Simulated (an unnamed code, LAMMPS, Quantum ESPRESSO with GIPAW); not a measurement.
# 29Si and 11B NMR of a model of borosilicate glass, part 2 of 4

LAMMPS, the unnamed code and Quantum ESPRESSO with GIPAW; PBE.

So far: Melt and quench; Relaxation by DFT.

## (3) Electric field gradients

Nuclei with spin above ½ feel the field gradient, which sets the width and offset of their lines. It is a ground-state property, so one SCF run gives it.

This step: DFT, PBE, plane waves, PAW, scalar-relativistic, field gradients; PAW set soft_1, on the relaxed atoms.

input.yaml reads:

```yaml
crystal:
  lattice:
    - [8.56837257, -0.15755803, -0.29403798]
    - [-0.15755803, 8.17709752, 0.11325178]
    - [-0.29403798, 0.11325178, 8.60859481]
  atoms:
    - { symbol: Si, position: [0.23410243, 0.9186237, 0.07156158] }
    - { symbol: Si, position: [0.83608063, 0.83650464, 0.55768061] }
[... 38 atom lines left out ...]
    - { symbol: O, position: [0.59865823, 0.43397578, 0.66246607] }
    - { symbol: O, position: [0.12895671, 1.0280625, 0.94708004] }
    - { symbol: O, position: [0.72834686, 0.96481352, 0.4615241] }
    - { symbol: O, position: [0.25905996, 0.72329377, 0.4654275] }
    - { symbol: O, position: [0.44032674, 0.18338408, 0.75781101] }
    - { symbol: O, position: [0.37031718, 0.03144057, 0.17099962] }
  symmetry: { detect: false }
kpoints:
  mp_grid: { grid: [2, 2, 2] }
scf:
  occupations: { method: fixed }
hamiltonian:
  xc: pbe
  pseudopotentials: { kind: paw, frozen_core: stored, paw: { folder: soft_1 } }
output:
  forces: true
  stress: true
  efg: { quadrupole_moments_barn: { B: 0.04059, Na: 0.104, O: -0.02558 } }
  write_density: true
  write_potential: true
  elf: true
  volumetric_format: npy
```

The run is started by

```bash
> dft run input.yaml --threads 4 --pin off --max-ram 14336MiB --backend cpu --events-out ev --progress --plain --runs-dir out
```

The log of the run:

```text
[... set-up, SCF cycles and energies left out ...]
--- PAW observables at the nuclei: V_zz in 10²¹ V/m², potentials from the cell's mean, atoms counted from 1 ---
  atom   1  Si V_zz =    +0.989674   η = 0.8301   by run symmetry: not_imposed
            electrostatic potential = -1353.193264 V   contact ρ = none
  atom   2  Si V_zz =    -3.485638   η = 0.4977   by run symmetry: not_imposed
            electrostatic potential = -1354.610966 V   contact ρ = none
  atom   3  Si V_zz =    -2.420953   η = 0.6828   by run symmetry: not_imposed
            electrostatic potential = -1353.881826 V   contact ρ = none
  atom   4  Si V_zz =    +2.082909   η = 0.8347   by run symmetry: not_imposed
            electrostatic potential = -1353.507079 V   contact ρ = none
  atom   5  Si V_zz =    -2.445144   η = 0.6956   by run symmetry: not_imposed
            electrostatic potential = -1354.096142 V   contact ρ = none
  atom   6  Si V_zz =    -1.858290   η = 0.6871   by run symmetry: not_imposed
            electrostatic potential = -1353.733547 V   contact ρ = none
  atom   7  Si V_zz =    -4.067896   η = 0.7369   by run symmetry: not_imposed
            electrostatic potential = -1354.681309 V   contact ρ = none
  atom   8  Si V_zz =    +0.992892   η = 0.7460   by run symmetry: not_imposed
            electrostatic potential = -1353.606515 V   contact ρ = none
  atom   9  Si V_zz =    +1.012313   η = 0.6023   by run symmetry: not_imposed
            electrostatic potential = -1353.884665 V   contact ρ = none
  atom  10  B  V_zz =    -0.251627   η = 0.9296   by run symmetry: not_imposed   C_q = -0.2470 MHz
            electrostatic potential = -318.840595 V   contact ρ = none
  atom  11  B  V_zz =    +2.346493   η = 0.7517   by run symmetry: not_imposed   C_q = +2.3030 MHz
            electrostatic potential = -320.013386 V   contact ρ = none
  atom  12  B  V_zz =    -0.390902   η = 0.4757   by run symmetry: not_imposed   C_q = -0.3837 MHz
            electrostatic potential = -318.931014 V   contact ρ = none
  atom  13  B  V_zz =    -0.367582   η = 0.3806   by run symmetry: not_imposed   C_q = -0.3608 MHz
            electrostatic potential = -319.066236 V   contact ρ = none
  atom  14  Na V_zz =    +1.615403   η = 0.9699   by run symmetry: not_imposed   C_q = +4.0623 MHz
            electrostatic potential = -976.924223 V   contact ρ = none
  atom  15  Na V_zz =    -2.405516   η = 0.6023   by run symmetry: not_imposed   C_q = -6.0492 MHz
            electrostatic potential = -976.305032 V   contact ρ = none
  atom  16  Na V_zz =    -1.303111   η = 0.8771   by run symmetry: not_imposed   C_q = -3.2769 MHz
            electrostatic potential = -977.031644 V   contact ρ = none
  atom  17  Na V_zz =    -1.738805   η = 0.5453   by run symmetry: not_imposed   C_q = -4.3726 MHz
            electrostatic potential = -976.862760 V   contact ρ = none
  atom  18  Na V_zz =    +2.106917   η = 0.8900   by run symmetry: not_imposed   C_q = +5.2983 MHz
            electrostatic potential = -976.412645 V   contact ρ = none
  atom  19  Na V_zz =    +1.581551   η = 0.2800   by run symmetry: not_imposed   C_q = +3.9771 MHz
            electrostatic potential = -975.844846 V   contact ρ = none
  atom  20  O  V_zz =    +8.163631   η = 0.9711   by run symmetry: not_imposed   C_q = -5.0494 MHz
            electrostatic potential = -618.758435 V   contact ρ = none
  atom  21  O  V_zz =    +8.257500   η = 0.6979   by run symmetry: not_imposed   C_q = -5.1074 MHz
            electrostatic potential = -619.105837 V   contact ρ = none
  atom  22  O  V_zz =   +10.477108   η = 0.6427   by run symmetry: not_imposed   C_q = -6.4803 MHz
            electrostatic potential = -618.172823 V   contact ρ = none
  atom  23  O  V_zz =    +9.523981   η = 0.9642   by run symmetry: not_imposed   C_q = -5.8908 MHz
            electrostatic potential = -618.345803 V   contact ρ = none
  atom  24  O  V_zz =   +10.868920   η = 0.0949   by run symmetry: not_imposed   C_q = -6.7227 MHz
            electrostatic potential = -618.249275 V   contact ρ = none
  atom  25  O  V_zz =    +9.540203   η = 0.4543   by run symmetry: not_imposed   C_q = -5.9008 MHz
[...]
atom  26  O  V_zz =   +11.126209   η = 0.2044   by run symmetry: not_imposed   C_q = -6.8818 MHz
[...]
atom  27  O  V_zz =    +6.288391   η = 0.6699   by run symmetry: not_imposed   C_q = -3.8895 MHz
[...]
atom  28  O  V_zz =   +10.096153   η = 0.1857   by run symmetry: not_imposed   C_q = -6.2447 MHz
[...]
atom  29  O  V_zz =   +11.164659   η = 0.2140   by run symmetry: not_imposed   C_q = -6.9056 MHz
[...]
atom  30  O  V_zz =    +8.292889   η = 0.7828   by run symmetry: not_imposed   C_q = -5.1293 MHz
[...]
atom  31  O  V_zz =    +9.000726   η = 0.5021   by run symmetry: not_imposed   C_q = -5.5671 MHz
[...]
atom  32  O  V_zz =   +10.398500   η = 0.2261   by run symmetry: not_imposed   C_q = -6.4317 MHz
[...]
atom  33  O  V_zz =    +9.853732   η = 0.0855   by run symmetry: not_imposed   C_q = -6.0947 MHz
[...]
atom  34  O  V_zz =   +11.597886   η = 0.2943   by run symmetry: not_imposed   C_q = -7.1735 MHz
[...]
atom  35  O  V_zz =    +9.546777   η = 0.3317   by run symmetry: not_imposed   C_q = -5.9049 MHz
[...]
atom  36  O  V_zz =    +7.496651   η = 0.2883   by run symmetry: not_imposed   C_q = -4.6368 MHz
[...]
atom  37  O  V_zz =    +8.892552   η = 0.8859   by run symmetry: not_imposed   C_q = -5.5002 MHz
[...]
atom  38  O  V_zz =    -7.775193   η = 0.0802   by run symmetry: not_imposed   C_q = +4.8091 MHz
[...]
atom  39  O  V_zz =    +7.840590   η = 0.7573   by run symmetry: not_imposed   C_q = -4.8496 MHz
            electrostatic potential = -618.149497 V   contact ρ = none
  atom  40  O  V_zz =   +11.370650   η = 0.2478   by run symmetry: not_imposed   C_q = -7.0330 MHz
            electrostatic potential = -619.194984 V   contact ρ = none
  atom  41  O  V_zz =    +8.776288   η = 0.6471   by run symmetry: not_imposed   C_q = -5.4283 MHz
            electrostatic potential = -618.811551 V   contact ρ = none
  atom  42  O  V_zz =   +11.158226   η = 0.0670   by run symmetry: not_imposed   C_q = -6.9016 MHz
            electrostatic potential = -618.065403 V   contact ρ = none
  atom  43  O  V_zz =    +5.029866   η = 0.1466   by run symmetry: not_imposed   C_q = -3.1111 MHz
            electrostatic potential = -619.864766 V   contact ρ = none
  atom  44  O  V_zz =   +10.928297   η = 0.2993   by run symmetry: not_imposed   C_q = -6.7594 MHz
            electrostatic potential = -618.990892 V   contact ρ = none
  atom  45  O  V_zz =    +9.562584   η = 0.1766   by run symmetry: not_imposed   C_q = -5.9147 MHz
            electrostatic potential = -618.202482 V   contact ρ = none
  atom  46  O  V_zz =    +9.659663   η = 0.3618   by run symmetry: not_imposed   C_q = -5.9747 MHz
            electrostatic potential = -617.759163 V   contact ρ = none
--- Band table (eV; the first three rows and the last of 8) ---
[...]
```

Run time: 35 s. Hardware: 4 threads of Arm Neoverse V1, shared host; peak memory 2.4 GiB.

The largest coupling is 7.2 MHz, on O34 (bridging B-O-B).

ELF in the ab plane at fractional z = 0.917, with atoms of Si and B and Na and O within 0.2 Å of it. It is the smooth field of the valence electrons, not physical close to the nuclei.

Ten even steps from '_' (0.00) to '@' (0.83), each cell a mean:
```
++%%@@@@@@**::______________..==%%@@@@@@**::__..
::++####++::..::--::..__________--##%%%%==..____
__..--::....==##%%##==____--++--....====::______
________..==%%@@@@@@**__::******==____..________
________..++%%@@@@@@**__--**==++**..____________
________..++%%@@@@%%==__::******==______________
________..--**%%%%++..____::==--..______________
__....::::..::----::..__________________________
::--==++++::--::--++**++--______________________
==**######++::--##@@@@@@##--__________________..
++##%%%%%%**::++@@@@##@@@@++..________________..
==##%%%%%%++::++@@%%++%%@@++....::::..________..
::++####**::..==%%@@%%@@%%--::==**##++::________
__..--==--..__::**%%@@%%==::**@@@@@@%%--________
________________::====--::++@@@@%%@@%%--__..--::
::__________________....::**@@%%++%%%%::::++**++
--__________________......==%%@@@@@@##--++%%%%##
::__..::::..______..::..__..==**%%##::::##%%##**
..::++##**==..____..::..____..::----__..++++++--
::##@@@@@@##--______....______::++####++--::::..
++@@@@%%@@%%++..____________..++%%@@@@%%==..__..
**@@%%##@@%%==..____________::**%%@@@@@@**::__..
```
Columns run along a (8.6 Å), rows up along b (8.2 Å). Atoms in or near the plane, at fractional coordinates: Si at (0.27, 0.60), B at (0.77, 0.16), Na at (0.60, 0.79), O at (0.67, 0.29), O at (0.42, 0.47).

Valence density in the ab plane at fractional z = 0.917, with atoms of Si and B and Na and O within 0.2 Å of it. It is the smooth field of the valence electrons, not physical close to the nuclei.

Ten steps, logarithmic in the rise over the least value, from '_' (0 e/Å³) to '@' (16 e/Å³), each cell a mean:
```
..--++++==::..________________..::====--..______
__..::::::........____________....::::....______
______......::::::..______::==--......__________
__________..--====--..__::**%%%%==..____________
__________::==++++--....::##@@@@++..____________
__________::--====--..__..++##**--______________
________..::------::..____..::..________________
______......::::::....__________________________
____..::::::....::::::....______________________
__..::----::..::--==++==::..____________________
__..------::::::==**##**==..____________________
__..::--::::..::==##%%##==::..__________________
__..............--****++--::..::::....__________
________________..------::::--======::..________
__________________........::==**##**--..________
______________________....::==####**==::........
________________________....--++**++==--::--::..
..________________________....--====----------::
....::::....__________________..::----------::..
..--==++==::__________________..::======::::....
::==**##**--..________________..--==++==::......
::==**##**--..________________..--++++==::..__..
```
Columns run along a (8.6 Å), rows up along b (8.2 Å). Atoms in or near the plane, at fractional coordinates: Si at (0.27, 0.60), B at (0.77, 0.16), Na at (0.60, 0.79), O at (0.67, 0.29), O at (0.42, 0.47).

## (4) Ground state in pw.x

The magnetic response is built on the occupied wave functions of its own program, converged tightly since errors pass straight into the currents. One k-point at (¼, ¼, ¼) stands for the zone, which converges faster than Γ at the same cost.

A patched development version of Quantum ESPRESSO. The PAW files were made with ld1.x from the pslibrary 1.0.0 recipes, with GIPAW reconstruction switched on.

scf.in reads:

```
&control
  calculation = 'scf'
  prefix = 'x'
  outdir = './tmp/'
  pseudo_dir = './'
/
&system
  ibrav = 0
  nat = 46
  ntyp = 4
  ecutwfc = 70
  ecutrho = 420
  nbnd = 132
  nosym = .true.
/
&electrons
  conv_thr = 1.0d-09
  mixing_beta = 0.7
  electron_maxstep = 100
/
ATOMIC_SPECIES
  Si 28.085 Si.pbe-n-kjpaw_psl.1.0.0-gipaw.UPF
  B 10.810 B.pbe-n-kjpaw_psl.1.0.0-gipaw.UPF
  Na 22.990 Na.pbe-spn-kjpaw_psl.1.0.0-gipaw.UPF
  O 15.999 O.pbe-n-kjpaw_psl.1.0.0-gipaw.UPF
CELL_PARAMETERS angstrom
  8.56837257 -0.15755803 -0.29403798
  -0.15755803 8.17709752 0.11325178
  -0.29403798 0.11325178 8.60859481
ATOMIC_POSITIONS crystal
  Si 0.23410243 0.91862370 0.07156158
  Si 0.83608063 0.83650464 0.55768061
  Si 0.27451162 0.59608469 0.91058529
  Si 0.36158965 0.20209686 0.27050356
  Si 0.10548700 0.70999455 0.34890689
  Si 0.30867497 0.10087911 0.63456117
  Si 0.52992142 0.52578492 0.25272894
  Si 0.02764753 0.07393088 0.78559182
  Si 0.52971710 0.35292184 0.81877482
  B 0.19520128 0.46974348 0.17896567
  B 0.76904180 0.15760041 0.91661089
  B 0.31129728 0.73789259 0.62988159
  B 0.59331123 0.60360255 0.59519498
  Na 0.48317311 0.86169322 0.39870773
  Na 0.66208001 0.22154366 0.50336866
  Na 0.60095933 0.79088326 0.89782193
  Na 0.79446836 0.87480900 0.20590474
  Na 0.85970347 0.46395552 0.10023638
  Na 0.96464724 0.48940277 0.71063955
  O 0.13726779 0.50534907 0.00868053
  O 0.75154636 0.67997049 0.64745748
  O 0.32644696 0.78042302 0.98241104
  O 0.67495223 0.29405887 0.93938187
  O 0.42322705 0.47362525 0.90986611
  O 0.20719250 0.29393288 0.20719325
  O 0.34394885 0.56047639 0.20920671
  O 0.65079748 0.61269165 0.13965493
  O 0.95064823 0.91444118 0.70054925
  O 0.29554588 0.91032418 0.67271156
  O 0.07281383 0.52865066 0.27566804
  O 0.52552745 0.31540429 0.26544805
  O 0.36235025 0.13836373 0.45570967
  O 0.94786237 0.75431257 0.43170152
  O 0.47719376 0.70431783 0.65710854
  O 0.11543255 0.84302617 0.19927837
  O 0.89320953 0.20692760 0.81794727
  O 0.20986926 0.62921822 0.72962634
  O 0.75265729 0.01151258 -0.01998930
  O 0.13917449 0.18003176 0.66556088
  O 0.57956275 0.59399172 0.42605776
  O 0.59865823 0.43397578 0.66246607
  O 0.12895671 1.02806250 0.94708004
  O 0.72834686 0.96481352 0.46152410
  O 0.25905996 0.72329377 0.46542750
  O 0.44032674 0.18338408 0.75781101
  O 0.37031718 0.03144057 0.17099962
K_POINTS crystal
  1
  0.25 0.25 0.25 1
```

The run is started by

```bash
> mpirun -np 4 pw.x -in scf.in > scf.out
```

The log of the run:

```text
bravais-lattice index     =            0
     lattice parameter (alat)  =      16.2041  a.u.
     unit-cell volume          =    4063.4158 (a.u.)^3
     number of atoms/cell      =           46
     number of atomic types    =            4
     number of electrons       =       264.00
     number of Kohn-Sham states=          132
     kinetic-energy cutoff     =      70.0000  Ry
     charge density cutoff     =     420.0000  Ry
     scf convergence threshold =      1.0E-09
     mixing beta               =       0.7000
     number of iterations used =            8  plain     mixing
     Exchange-correlation= SLA-PW-PBX-PBC
                           (   1   4   3   4   0   0   0)
[...]
Si                4.00    28.08500     Si( 1.00)
     B                 3.00    10.81000     B ( 1.00)
     Na                9.00    22.99000     Na( 1.00)
     O                 6.00    15.99900     O ( 1.00)

     No symmetry found
[...]
number of k points=     1
[...]
Dense  grid:   590701 G-vectors     FFT dimensions: ( 108, 108, 108)

     Smooth grid:   321439 G-vectors     FFT dimensions: (  90,  90,  90)

     Check: negative core charge=   -0.000001

     Initial potential from superposition of free atoms

     starting charge     263.9561, renormalised to     264.0000
     Starting wfcs are  190 randomized atomic wfcs

     Self-consistent Calculation

     iteration #  1     ecut=    70.00 Ry     beta= 0.70
     Davidson diagonalization with overlap
     ethr =  1.00E-02,  avg # of iterations =  2.0

     total energy              =   -2243.68217319 Ry
     estimated scf accuracy    <      12.47891013 Ry

     iteration #  2     ecut=    70.00 Ry     beta= 0.70
     Davidson diagonalization with overlap
     ethr =  4.73E-03,  avg # of iterations =  9.0

     total energy              =   -2249.71474475 Ry
     estimated scf accuracy    <       5.62328235 Ry

     iteration #  3     ecut=    70.00 Ry     beta= 0.70
     Davidson diagonalization with overlap
     ethr =  2.13E-03,  avg # of iterations =  6.0

     total energy              =   -2250.67904559 Ry
     estimated scf accuracy    <       1.37456249 Ry

     iteration #  4     ecut=    70.00 Ry     beta= 0.70
     Davidson diagonalization with overlap
     ethr =  5.21E-04,  avg # of iterations =  6.0

     total energy              =   -2251.11746972 Ry
     estimated scf accuracy    <       0.30258801 Ry

     iteration #  5     ecut=    70.00 Ry     beta= 0.70
     Davidson diagonalization with overlap
     ethr =  1.15E-04,  avg # of iterations =  6.0

     total energy              =   -2251.29958280 Ry
     estimated scf accuracy    <       0.04480113 Ry

     iteration #  6     ecut=    70.00 Ry     beta= 0.70
     Davidson diagonalization with overlap
     ethr =  1.70E-05,  avg # of iterations =  7.0

     total energy              =   -2251.34456274 Ry
     estimated scf accuracy    <       0.02118937 Ry

[...]
negative rho (up, down):  5.549E-07 0.000E+00

[...]
negative rho (up, down):  8.567E-06 0.000E+00

[...]
negative rho (up, down):  9.571E-06 0.000E+00

[...]
negative rho (up, down):  8.539E-06 0.000E+00

[...]
negative rho (up, down):  9.432E-06 0.000E+00

[...]
negative rho (up, down):  1.026E-05 0.000E+00

[...]
total energy              =   -2251.34766422 Ry
[...]
iteration # 22     ecut=    70.00 Ry     beta= 0.70
     Davidson diagonalization with overlap
     ethr =  1.28E-12,  avg # of iterations =  2.0

     negative rho (up, down):  1.015E-05 0.000E+00

     total energy              =   -2251.34766421 Ry
     estimated scf accuracy    <       0.00000001 Ry

     iteration # 23     ecut=    70.00 Ry     beta= 0.70
     Davidson diagonalization with overlap
     ethr =  1.28E-12,  avg # of iterations =  9.0

     negative rho (up, down):  1.015E-05 0.000E+00

     total energy              =   -2251.34766421 Ry
     estimated scf accuracy    <          2.4E-09 Ry

     iteration # 24     ecut=    70.00 Ry     beta= 0.70
     Davidson diagonalization with overlap
     ethr =  9.13E-13,  avg # of iterations =  5.0

     negative rho (up, down):  1.014E-05 0.000E+00

     End of self-consistent calculation
     [one-electron energies left out]

!    total energy              =   -2251.34766421 Ry
     total all-electron energy =    -11436.994369 Ry
     estimated scf accuracy    <          9.2E-10 Ry

     The total energy is the sum of the following terms:
     one-electron contribution =   -1049.83106540 Ry
     hartree contribution      =     665.10546534 Ry
     xc contribution           =    -361.86309489 Ry
     ewald contribution        =    -814.35892064 Ry
     one-center paw contrib.   =    -690.40004863 Ry

     convergence has been achieved in  24 iterations
[...]
JOB DONE.
```

[end of part 2 of 4]

[Banner, clock, file and message-heading lines were taken out of the pw.x and gipaw.x logs.]

[Logs are printed without paths, hosts, clocks, repeated set-up lines and the standing remarks that a program may print on its own settings, such as how far it seeks lower states.]

[Hosts, paths, dates, database ids (printed as entryN), source tags and the programs' standing remarks are cut or masked in the printed files.]

[Where a shifted k mesh is named, it is that of the shielding runs; field gradients and relaxations by the unnamed code can have run on the unshifted mesh.]

[This study's Quantum ESPRESSO runs used a patched development version (8.0dev).]
